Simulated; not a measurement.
## TaInS3 (model cell, started as cubic perovskite with Ta in the octahedra): a soft mode frozen in

Which phase does TaInS3 (model cell, started as cubic perovskite with Ta in the octahedra) fall into along its unstable mode, and how much energy does it gain?

Calculated with an electronic-structure code; DFT PBE, scalar-relativistic, plane waves, PAW; PAW set soft_1.

The structure was built from a prototype and need not be the compound's stable phase.

### Step 1. The starting structure

The structure is cubic, space group Pm-3m (No. 221). Conventional cell: a = 4.858 Å, b = 4.858 Å, c = 4.858 Å, α = 90.00°, β = 90.00°, γ = 90.00°. Nearest to In lie 12 S at 3.43 Å. Nearest to Ta lie 6 S at 2.43 Å. S has 2 Ta at 2.43 Å nearest. Farther neighbours and most contacts between anions are not listed.

### Step 2. Response at finite wavevector

The cell comes from relaxations at this level that are not shown. Stability and thermal properties need the whole zone. Linear response on a 2×2×2 q mesh gives force constants as far as a supercell of that size would.

Contents of input.yaml:

```yaml
crystal:
  lattice:
    - [4.8575955774, 0.0, 0.0]
    - [0.0, 4.8575955774, 0.0]
    - [0.0, 0.0, 4.8575955774]
  atoms:
    - { symbol: In, position: [0.0, 0.0, 0.0] }
    - { symbol: Ta, position: [0.5, 0.5, 0.5] }
    - { symbol: S, position: [0.5, 0.5, 0.0] }
    - { symbol: S, position: [0.5, 0.0, 0.5] }
    - { symbol: S, position: [0.0, 0.5, 0.5] }
kpoints:
  mp_grid: { grid: [8, 8, 8] }
hamiltonian:
  xc: pbe
  pseudopotentials: { kind: paw, paw: { folder: soft_1 } }
scf:
  occupations: { method: methfessel_paxton, width: 0.2 }
output:
  eigenvalues: true
phonons:
  method: dfpt
  qmesh: [2, 2, 2]
  temperatures: { t_max: 1000, t_step: 50 }
  qpath:
    path:
      - [[0.0, 0.0, 0.0], [0.0, 0.5, 0.0], [0.5, 0.5, 0.0], [0.0, 0.0, 0.0], [0.5, 0.5, 0.5], [0.0, 0.5, 0.0]]
      - [[0.5, 0.5, 0.5], [0.5, 0.5, 0.0]]
    npoints: 10
```

Started as:

```sh
> dft run input.yaml --threads 4 --pin off --max-ram 16384MiB --backend cpu --events-out ev --progress --plain --runs-dir out
```

Numbers of over 12 decimals in the logs are rounded to 6 here.

The log of the run:

```text
Engine: dft, aarch64-unknown-linux-gnu
Pseudopotentials: kind: paw
Pseudopotential: In, paw, valence charge 13, recommended cutoff 420 eV (normal), soft_1/In.paw
Pseudopotential: Ta, paw, valence charge 13, recommended cutoff 420 eV (normal), soft_1/Ta.paw
Pseudopotential: S, paw, valence charge 6, recommended cutoff 420 eV (normal), soft_1/S.paw
Functional definition: PBE
  parameter kappa = 0.804
  parameter beta = 0.066725
  exchange = pbe_x(kappa = kappa, mu = beta*pi^2/3)
  correlation = pbe_c(beta = beta)
Crystal: 5 atoms, lattice volume = 114.621 Å³
Basis set: ecut = 420 eV, 2205 PW (Γ), exchange–correlation on 72×72×72 points (8 copies of the dense FFT grid, shifted against one another)
Bands: 27, of which v1, the nominal top of the filled ones, is band 22 counted from 1 (21 counted from 0)
Symmetry: 48 space group operations
k-points: 35 of 512
Non-local potential: In, projectors of the file, l = 0: 2, l = 1: 2, l = 2: 2, l = 3: 1
Non-local potential: Ta, projectors of the file, l = 0: 3, l = 1: 2, l = 2: 2, l = 3: 1
Non-local potential: S, projectors of the file, l = 0: 2, l = 1: 2, l = 2: 1
PAW form: soft (Blöchl's): semilocal exchange-correlation on the pseudo side does not see the compensation charge
PAW one-centre angular grid: In, 590 points (default); XC on 64 Gauss nodes
PAW one-centre angular grid: Ta, 590 points (default); XC on 64 Gauss nodes
PAW one-centre angular grid: S, 110 points (default); XC on 64 Gauss nodes
Initial density: superposition of atomic densities (chi_scale 0.1, normalization cell, long waves kept (reshape's long-wave potential 0.00 eV rms))
Initial wavefunctions: pseudopotential atomic-orbital guess
Functional: x = pbe(κ = 0.804, μ = 0.219515), c = pbe(β = 0.066725)
SCF iter   1: F=—  HF=-18240.417888 eV  |F-HF|=—  |Δ(HF+E_count)|=         —  Δρ=2.55e-2  dr2=6.60e-1  ethr=3.10e-3  ⟨swp⟩=6.5  Hψ=4403  notcnv=0
preconditioner: auto → Kerker (q_TF=auto, 2.326 Å⁻¹)  [metal: Δε(μ)=0.130 eV  Ē_g=9.854 eV  σ=0.200 eV  W_gap=0.48  n_scr=26 (ndim 8)  ℏωp=20.8 eV  f_vac=0.000  D(μ)=1.49/eV (n_scr^D=6)]
SCF iter   2: F=—  HF=-18240.300221 eV  |F-HF|=—  |Δ(HF+E_count)|=   1.18e-1  S|Δr|=    0.00e0  Δρ=1.55e-2  dr2=2.82e-1  ethr=1.50e-3  ⟨swp⟩=1.0  Hψ=1226  notcnv=0
SCF iter   3: F=—  HF=-18240.238601 eV  |F-HF|=—  |Δ(HF+E_count)|=   6.16e-2  S|Δr|=    0.00e0  Δρ=3.08e-3  dr2=1.99e-2  ethr=6.40e-4  ⟨swp⟩=2.5  Hψ=1418  notcnv=0
SCF iter   4: F=—  HF=-18240.237203 eV  |F-HF|=—  |Δ(HF+E_count)|=   1.40e-3  S|Δr|=    0.00e0  Δρ=1.26e-3  dr2=3.67e-3  ethr=4.52e-5  ⟨swp⟩=2.5  Hψ=1690  notcnv=0  defer=10
SCF iter   5: F=—  HF=-18240.237576 eV  |F-HF|=—  |Δ(HF+E_count)|=   3.73e-4  S|Δr|=    0.00e0  Δρ=3.93e-4  dr2=4.98e-4  ethr=8.33e-6  ⟨swp⟩=2.0  Hψ=1235  notcnv=0  defer=10
SCF iter   6: F=—  HF=-18240.237615 eV  |F-HF|=—  |Δ(HF+E_count)|=   3.88e-5  S|Δr|=    0.00e0  Δρ=9.44e-5  dr2=1.13e-5  ethr=1.13e-6  ⟨swp⟩=2.0  Hψ=1284  notcnv=0  defer=12
SCF iter   7: F=—  HF=-18240.237618 eV  |F-HF|=—  |Δ(HF+E_count)|=   3.34e-6  S|Δr|=    0.00e0  Δρ=2.21e-5  dr2=5.12e-7  ethr=2.57e-8  ⟨swp⟩=2.0  Hψ=1566  notcnv=0  defer=13
SCF iter   8: F=—  HF=-18240.237617 eV  |F-HF|=—  |Δ(HF+E_count)|=   1.34e-6  S|Δr|=    0.00e0  Δρ=4.63e-6  dr2=3.57e-8  ethr=1.16e-9  ⟨swp⟩=2.0  Hψ=1412  notcnv=0  defer=18
SCF iter   9: F=—  HF=-18240.237617 eV  |F-HF|=—  |Δ(HF+E_count)|=   1.51e-8  S|Δr|=    0.00e0  Δρ=8.37e-7  dr2=7.96e-10  ethr=8.12e-11  ⟨swp⟩=2.4  Hψ=1556  notcnv=0  defer=18
SCF iter  10: F=—  HF=-18240.237617 eV  |F-HF|=—  |Δ(HF+E_count)|=  4.37e-11  S|Δr|=    0.00e0  Δρ=1.01e-7  dr2=1.24e-11  ethr=1.81e-12  ⟨swp⟩=2.4  Hψ=1629  notcnv=0  defer=18
SCF iter  11: F=-18240.237617 eV  HF=-18240.237617 eV  |F-HF|=0.00e0  |Δ(HF+E_count)|=  1.09e-11  S|Δr|=    0.00e0  Δρ=3.11e-8  dr2=1.69e-12  ethr=1.00e-12  ⟨swp⟩=9.5  Hψ=4938  notcnv=0
SCF 1 converged in 11 iterations: F = -18240.237617 eV  dr2 = 1.69e-12
  greatest PAW one-centre occupation: 0.999 electrons in one spin orbital (limit 2), on the Ta atom at site 1 (counted from 0), in its partial waves of l = 0
Initial density: read from a saved state, or passed on in memory by an earlier SCF of this step, an earlier step, the calling program or the single point that the run made first
iter 1 solved again at ethr=1.81e-6 eV; its pass at ethr=3.10e-3 eV (dr2=7.98e-4 eV) is discarded
SCF iter   1: F=—  HF=-18240.237616 eV  |F-HF|=—  |Δ(HF+E_count)|=         —  Δρ=1.66e-6  dr2=1.96e-9  ethr=1.81e-6  ⟨swp⟩=3.1  Hψ=6972  notcnv=0
eigensolver tolerance schedule: the retry pair's looser diagonalisation over-reported the residual by 406257.66 of it (diagonalisation noise at an unbounded share of the residual, at the tolerance the schedule requests for it); recorded, not acted on — ethr = c·dr2/N_el stays at c = 1.0e-1
preconditioner: auto → Kerker (q_TF=auto, 2.326 Å⁻¹)  [metal: Δε(μ)=0.122 eV  Ē_g=9.751 eV  σ=0.200 eV  W_gap=0.48  n_scr=26 (ndim 8)  ℏωp=20.8 eV  f_vac=0.000  D(μ)=1.10/eV (n_scr^D=6)]
SCF iter   2: F=—  HF=-18240.237617 eV  |F-HF|=—  |Δ(HF+E_count)|=   1.10e-6  S|Δr|=    0.00e0  Δρ=7.41e-7  dr2=3.72e-10  ethr=4.46e-12  ⟨swp⟩=5.1  Hψ=3174  notcnv=0
SCF iter   3: F=—  HF=-18240.237617 eV  |F-HF|=—  |Δ(HF+E_count)|=  5.46e-11  S|Δr|=    0.00e0  Δρ=5.08e-7  dr2=1.77e-10  ethr=1.00e-12  ⟨swp⟩=1.1  Hψ=951  notcnv=0
SCF iter   4: F=—  HF=-18240.237617 eV  |F-HF|=—  |Δ(HF+E_count)|=  2.91e-11  S|Δr|=    0.00e0  Δρ=2.80e-7  dr2=5.58e-11  ethr=1.00e-12  ⟨swp⟩=1.0  Hψ=945  notcnv=0
SCF iter   5: F=—  HF=-18240.237617 eV  |F-HF|=—  |Δ(HF+E_count)|=  1.09e-11  S|Δr|=    0.00e0  Δρ=1.67e-7  dr2=2.02e-11  ethr=1.00e-12  ⟨swp⟩=1.0  Hψ=945  notcnv=0
SCF iter   6: F=-18240.237617 eV  HF=-18240.237617 eV  |F-HF|=0.00e0  |Δ(HF+E_count)|=    0.00e0  S|Δr|=    0.00e0  Δρ=9.61e-8  dr2=6.67e-12  ethr=1.00e-12  ⟨swp⟩=2.4  Hψ=2024  notcnv=0
SCF 2 converged in 6 iterations: F = -18240.237617 eV  dr2 = 6.67e-12
phonons: the bands overlap, so this run is a metal and interpolates without the dipole-dipole term. If the crystal is really an insulator or semiconductor, its LO-TO splitting is missing
NSCF: frozen V_eff on 35 k-points
NSCF: frozen V_eff on 125 k-points
DFPT response loops at q = (0, 0, 0) (fractional): preconditioner auto → Kerker (q_TF=auto, 2.326 Å⁻¹) (partly filled bands, converged f_vac=0.000); β = 1.00, the filter's whole step (`scf.mixing.beta` (0.50) is not read by the response loops under this deck's `scf.mixing.preconditioner`; to damp them name `kerker` or `kerker_dos`, under which they read `scf.mixing.beta`, and type it under 1.00, their step now; both keys bind the ground state too); Broyden in place of MSR1
NSCF: frozen V_eff on 250 k-points
DFPT response loops at q = (0, 0, -0.5) (fractional): mixed as the last ones told, above
NSCF: frozen V_eff on 250 k-points
DFPT response loops at q = (0, -0.5, -0.5) (fractional): mixed as the last ones told, above
NSCF: frozen V_eff on 250 k-points
DFPT response loops at q = (-0.5, -0.5, -0.5) (fractional): mixed as the last ones told, above
SCF converged after 11 iterations
Stability not checked: this state was not tested for a lower state beside it, because cold or Methfessel-Paxton smearing, or corrected tetrahedra, fill the levels in a way that the test cannot read (fill_not_monotonic; see scf.lower_state_search)
Free energy (F): -18240.237617 eV
Harris-Foulkes:  -18240.237617 eV  (|F-HF|=0.00e0)
Internal energy: -18240.245717 eV  (E = F + TS)
E sigma→0 (E₀):  -18240.239642 eV
Entropy (-TS):   0.008100 eV (1.620 meV/atom)
Fermi energy:    7.700512 eV
Step filling:    the computed levels leave a gap of 0.0011 eV = 0.0 smearing widths at the electron count; against every level under it full and every level over it empty, smearing changes F+E_penalty+E_count by +3.425 meV and its σ→0 estimate by +1.400 meV
--- Per-component energies (eV) ---
  E_band       = -279.114771
  E_kinetic    = 918.702680
  E_local      = -2512.121199  (includes V_loc(G=0)·N_el)
  E_nonlocal   = 419.220120
  E_hartree    = 931.852018
  E_xc         = -730.493346
  E_vxc        = -569.833372  (∫ρ·V_xc dr)
  E_paw        = -14332.945052  (= ΣΔE_a)
  E_vpaw       = -398.787302  (= ΣTr[D̂ρ^β])
  E_aug_tail   = 0.000238  (compensation charges beyond the density's cutoff)
  E_ewald      = -2934.461176
  E_smearing   = 0.008100  (= −TS)
  E_closure    = 0.000000  (closes the sum)
  Σ components = -18240.237617   (vs F -18240.237617, Δ=0.00e0)
--- Band table (eV; the first three rows and the last of 35) ---
  k-point 0: bands = [... 18 lower, 6.4344, 6.8434, 6.8434, 6.8434, 7.2211, 7.2211, 7.2211, 9.6216, ... 1 higher]
  k-point 1: bands = [... 18 lower, 6.3686, 6.5296, 6.7309, 6.7309, 7.2278, 7.9000, 7.9000, 9.6273, ... 1 higher]
  k-point 2: bands = [... 18 lower, 6.2192, 6.7618, 6.7618, 6.7830, 7.2443, 8.8268, 8.8268, 9.6392, ... 1 higher]
  k-point 34: bands = [... 18 lower, 4.5948, 7.7476, 7.7476, 7.7476, 10.0769, 10.0769, 10.0769, 13.8194, ... 1 higher]
--- Phonons (Γ-DFPT): 4 representative perturbations + reference (Σ response iterations 12) ---
  ASR residual: 1.073e-5 → 0.000e0 eV/Å²; symmetrization residual: 6.877e-6 eV/Å²
  ASR residual per site (eV/Å²): 9.95e-6 7.25e-6 1.07e-5 1.07e-5 1.07e-5
  Γ frequencies (cm⁻¹): -42.99 -42.99 -42.99 0.00 0.00 0.00 26.25 26.25 26.25 112.39 112.39 112.39 301.72 301.72 301.72
--- Phonons (arbitrary-q DFPT): 4 irreducible q on the 2×2×2 mesh ---
  q = [0.0000, 0.0000, 0.0000] (star 1, of the zone-centre solve; hermiticity 1.62e-6, symmetrization 6.37e-13): -42.99 -42.99 -42.99 -0.00 -0.00 0.00 26.25 26.25 26.25 112.39 112.39 112.39 301.72 301.72 301.72
  q = [0.0000, 0.0000, -0.5000] (star 3, 9 solved perturbations in 975 linear systems a pass and spin channel, the states on 125 of 512 k-point pairs; hermiticity 9.03e-7, symmetrization 8.39e-14): -19.78 -19.78 18.98 18.98 42.36 72.37 72.37 123.49 136.04 136.04 136.26 180.40 286.49 286.49 417.15
  q = [0.0000, -0.5000, -0.5000] (star 3, 9 solved perturbations in 975 linear systems a pass and spin channel, the states on 125 of 512 k-point pairs; hermiticity 1.78e-6, symmetrization 8.21e-14): -92.34 -26.64 14.56 14.56 25.77 125.33 125.33 127.77 127.77 168.36 168.36 185.39 201.93 271.55 451.00
  q = [-0.5000, -0.5000, -0.5000] (star 1, 4 solved perturbations in 350 linear systems a pass and spin channel, the states on 125 of 512 k-point pairs; hermiticity 7.73e-7, symmetrization 1.68e-12): -101.39 -101.39 -95.20 -95.20 -95.20 23.27 23.27 23.27 156.97 156.97 156.97 190.68 190.68 190.68 477.07
  sum rule: each row above includes the acoustic sum rule's correction from the zone centre's row sums; it moved no ω² by more than (0.30 cm⁻¹)²
  mesh force constants: q→R imaginary residual 6.56e-18; ASR residual 1.073e-5 → 0.000e0 eV/Å²; symmetrization residual 8.882e-15 eV/Å²
  interpolated dispersion: 62 rows × 15 modes
  density of states and harmonic sums: on the 14×14×14 q-mesh, interpolated from the force constants of a 2×2×2 supercell (no non-analytic term)
  largest difference from the sums on the solved wave vectors: F 3.51e-1 eV, S 4.73e-4 and C_V 1.23e-4 eV/K
  zero-point energy: 0.117166 eV/cell   skipped modes (ω ≤ 0): 199, of them read as no rigid motion or as one in doubt: 196 (1.455e0 modes/cell left out, lowest -101.39 cm⁻¹)   left out of the sums: 9.71e-2 of the cell's modes: C_V's classical limit lies that fraction below 3 k_B per atom; for a crystal, a wire or a layer, F and S can be off by more, and a phonons.interpolated_qmesh denser along its periods is the remedy for the sampling
```

Run time: 3.8 min. Hardware: 4 threads of Arm Neoverse V1, shared host; peak memory 1.2 GiB.

This step gave:

* volume per atom: 22.92 Å³
* gap on the k-mesh: 0 eV
* sum-rule residual before enforcement: 1.07e-5 eV/Å²
* lowest frequency on the path: -101.4 cm⁻¹
* point group: m-3m
* highest frequency on the path or at a solved wavevector: 477.1 cm⁻¹
* highest optical mode at the zone centre (no LO-TO term): 301.7 cm⁻¹
* lowest optical zone-centre mode: -42.99 cm⁻¹
* lowest mode on the q mesh (acoustic modes at Γ apart): -101.4 cm⁻¹

Frequencies (cm⁻¹) solved at each irreducible wavevector; negative means imaginary. Frequencies by wavevector, by row:

| q in reciprocal lattice units | star | mode 1 | mode 2 | mode 3 | mode 4 | mode 13 | mode 14 | mode 15 |
| --- | --- | --- | --- | --- | --- | --- | --- | --- |
| 0 0 0 | 1 | -43 | -43 | -43 | 0 | 301.7 | 301.7 | 301.7 |
| 0 0 -0.5 | 3 | -19.8 | -19.8 | 19 | 19 | 286.5 | 286.5 | 417.1 |
| 0 -0.5 -0.5 | 3 | -92.3 | -26.6 | 14.6 | 14.6 | 201.9 | 271.6 | 451 |
| -0.5 -0.5 -0.5 | 1 | -101.4 | -101.4 | -95.2 | -95.2 | 190.7 | 190.7 | 477.1 |

Interpolated from a 2×2×2 q mesh. The phonon branches at the labelled points (cm⁻¹):

| point | branch 1 | branch 2 | branch 3 | branch 4 | branch 12 | branch 13 | branch 14 | branch 15 |
| --- | --- | --- | --- | --- | --- | --- | --- | --- |
| Γ | -43 | -43 | -43 | 0 | 112 | 302 | 302 | 302 |
| halfway | -23 | -23 | 22 | 22 | 130 | 295 | 295 | 360 |
| X | -20 | -20 | 19 | 19 | 180 | 286 | 286 | 417 |
| halfway | -23 | 15 | 18 | 20 | 192 | 247 | 280 | 432 |
| M | -92 | -27 | 15 | 15 | 185 | 202 | 272 | 451 |
| halfway | -22 | 13 | 22 | 23 | 170 | 275 | 288 | 394 |
| Γ | -43 | -43 | -43 | 0 | 112 | 302 | 302 | 302 |
| halfway | 4 | 15 | 15 | 30 | 168 | 250 | 250 | 425 |
| R | -101 | -101 | -95 | -95 | 191 | 191 | 191 | 477 |
| halfway | -24 | 10 | 10 | 20 | 190 | 210 | 218 | 452 |
| X | -20 | -20 | 19 | 19 | 180 | 286 | 286 | 417 |
| jump to R | -101 | -101 | -95 | -95 | 191 | 191 | 191 | 477 |
| halfway | -94 | -25 | -25 | 20 | 182 | 182 | 196 | 468 |
| M | -92 | -27 | 15 | 15 | 185 | 202 | 272 | 451 |

Symmetry leaves 4 wavevectors to solve. The lowest mode among them, the acoustic zeros apart, lies at q = (-0.5, -0.5, -0.5) and is imaginary, 101.4i cm⁻¹, so the energy falls along it.

### Step 3. The mode frozen in, largest atomic shift 0 Å

The mode followed lies at q = (-0.5, -0.5, -0.5) with frequency 101.4i cm⁻¹ and is 2-fold degenerate, the softest among the wavevectors solved. At small amplitude the distorted cell has space group no. 69 by a symmetry search on the positions. The undistorted cell that holds it gives the zero of energy on the same k mesh.

System of this step: TaInS3 (model cell, started as cubic perovskite with Ta in the octahedra). It takes space group Pm-3m (No. 221, cubic). Conventional cell: a = 4.858 Å, b = 4.858 Å, c = 4.858 Å, α = 90.00°, β = 90.00°, γ = 90.00°. Nearest to In lie 12 S at 3.43 Å. Nearest to Ta lie 6 S at 2.43 Å. Nearest to S lie 2 Ta at 2.43 Å. Farther neighbours and most contacts between anions are not listed.

input.yaml, the sections that differ from step 2:

```yaml
crystal:
  lattice:
    - [4.8575955774, 4.8575955774, 0.0]
    - [4.8575955774, 0.0, 4.8575955774]
    - [4.8575955774, 0.0, -4.8575955774]
  atoms:
    - { symbol: In, position: [0.0, 0.0, 1.0] }
    - { symbol: In, position: [0.0, 0.5, 0.5] }
    - { symbol: Ta, position: [0.5, 0.25, 0.75] }
    - { symbol: Ta, position: [0.5, 0.75, 0.25] }
    - { symbol: S, position: [0.5, 0.0, 1.0] }
    - { symbol: S, position: [0.5, 0.5, 0.5] }
    - { symbol: S, position: [0.0, 0.0, 0.5] }
    - { symbol: S, position: [0.0, 0.5, 0.0] }
    - { symbol: S, position: [0.5, 0.0, 0.5] }
    - { symbol: S, position: [0.5, 0.5, 0.0] }
output:
  forces: true
  stress: true
  eigenvalues: true
# kpoints, hamiltonian, scf: as in step 2
# phonons: removed
```

The log of the run:

```text
[...]
Crystal: 10 atoms, lattice volume = 229.242 Å³
Basis set: ecut = 420 eV, 4477 PW (Γ), exchange–correlation on 96×96×96 points (8 copies of the dense FFT grid, shifted against one another)
Bands: 54, of which v1, the nominal top of the filled ones, is band 44 counted from 1 (43 counted from 0)
Symmetry: 96 space group operations
[...]
k-points: 29 of 512
[...]
k-point 0: bands = [... 40 lower, 6.8417, 7.2450, 7.2450, 7.2450, 7.7396, 7.7396, 7.7396, 9.6475, ... 6 higher]
  k-point 1: bands = [... 40 lower, 6.6796, 7.6309, 7.6309, 7.6326, 7.6326, 7.6393, 7.6751, 9.8986, ... 6 higher]
  k-point 2: bands = [... 40 lower, 6.5843, 7.3475, 7.3475, 7.5005, 8.1973, 8.1973, 8.2321, 9.5772, ... 6 higher]
  k-point 28: bands = [... 40 lower, 6.7749, 6.7749, 7.2837, 7.2837, 8.9086, 8.9086, 9.9940, 9.9940, ... 6 higher]
[key lines of the parts left out:]
SCF converged after 8 iterations
Free energy (F): -36480.459503 eV
Fermi energy:    7.667878 eV
P = ⅓ Tr σ = -0.0568 GPa (-0.568 kbar)
```

Wall time 5.1 s (4 threads); peak memory 0.76 GiB; 19 s of CPU time.

This step gave:

- pressure: -0.05682 GPa
- energy from the undistorted cell: 0 meV/atom

The run ends at a pressure of -0.06 GPa.

### Step 4. The mode frozen in, largest atomic shift 0.04 Å

The atoms are moved along the unstable eigenvector, the largest shift by 0.04 Å, with the cell fixed.

input.yaml, the sections that differ from step 3:

```yaml
crystal:
  lattice:
    - [4.8575955774, 4.8575955774, 0.0]
    - [4.8575955774, 0.0, 4.8575955774]
    - [4.8575955774, 0.0, -4.8575955774]
  atoms:
    - { symbol: In, position: [0.0, 0.0, 1.0] }
    - { symbol: In, position: [0.0, 0.5, 0.5] }
    - { symbol: Ta, position: [0.5, 0.25, 0.75] }
    - { symbol: Ta, position: [0.5, 0.75, 0.25] }
    - { symbol: S, position: [0.5, -0.0028622333, 1.0028622333] }
    - { symbol: S, position: [0.5, 0.5028622333, 0.4971377667] }
    - { symbol: S, position: [0.0025100601, -0.00125503, 0.49874497] }
    - { symbol: S, position: [-0.0025100601, 0.50125503, 0.00125503] }
    - { symbol: S, position: [0.5, 0.0041172633, 0.5041172633] }
    - { symbol: S, position: [0.5, 0.4958827367, -0.0041172633] }
# kpoints, hamiltonian, scf, output: as in step 3
```

The log of the run:

```text
[...]
Crystal: 10 atoms, lattice volume = 229.242 Å³
Basis set: ecut = 420 eV, 4477 PW (Γ), exchange–correlation on 96×96×96 points (8 copies of the dense FFT grid, shifted against one another)
Bands: 54, of which v1, the nominal top of the filled ones, is band 44 counted from 1 (43 counted from 0)
Symmetry: 8 space group operations
[...]
k-points: 95 of 512
[...]
k-point 0: bands = [... 40 lower, 6.8443, 7.1862, 7.2105, 7.2458, 7.7465, 7.7772, 7.7982, 9.6428, ... 6 higher]
  k-point 1: bands = [... 40 lower, 6.6822, 7.4801, 7.5180, 7.6075, 7.6811, 7.7662, 7.8052, 9.8938, ... 6 higher]
  k-point 2: bands = [... 40 lower, 6.5821, 7.3280, 7.3428, 7.4878, 8.2064, 8.2218, 8.2507, 9.5807, ... 6 higher]
  k-point 94: bands = [... 40 lower, 6.8315, 6.8327, 7.2971, 7.7397, 7.8036, 9.6821, 9.8740, 9.9668, ... 6 higher]
[key lines of the parts left out:]
SCF converged after 9 iterations
Free energy (F): -36480.465191 eV
Fermi energy:    7.673275 eV
P = ⅓ Tr σ = 0.0422 GPa (0.422 kbar)
```

Elapsed: 16 s, on 4 threads; peak memory 1.1 GiB.

Numbers from this step:

| Quantity | Value |
| --- | --- |
| pressure | 0.04223 GPa |
| energy from the undistorted cell | -0.947 meV/atom |

The energy, extrapolated to zero smearing, is -0.95 meV/atom against the undistorted cell.

The run ends at a pressure of 0.04 GPa, with forces up to 0.038 eV/Å.

(Part 1 of 3 ends here.)

[Logs are printed without paths, hosts, clocks, repeated set-up lines and the standing remarks that a program may print on its own settings, such as how far it seeks lower states.]

[Hosts, paths, dates, database ids (printed as entryN), source tags and the programs' standing remarks are cut or masked in the printed files.]
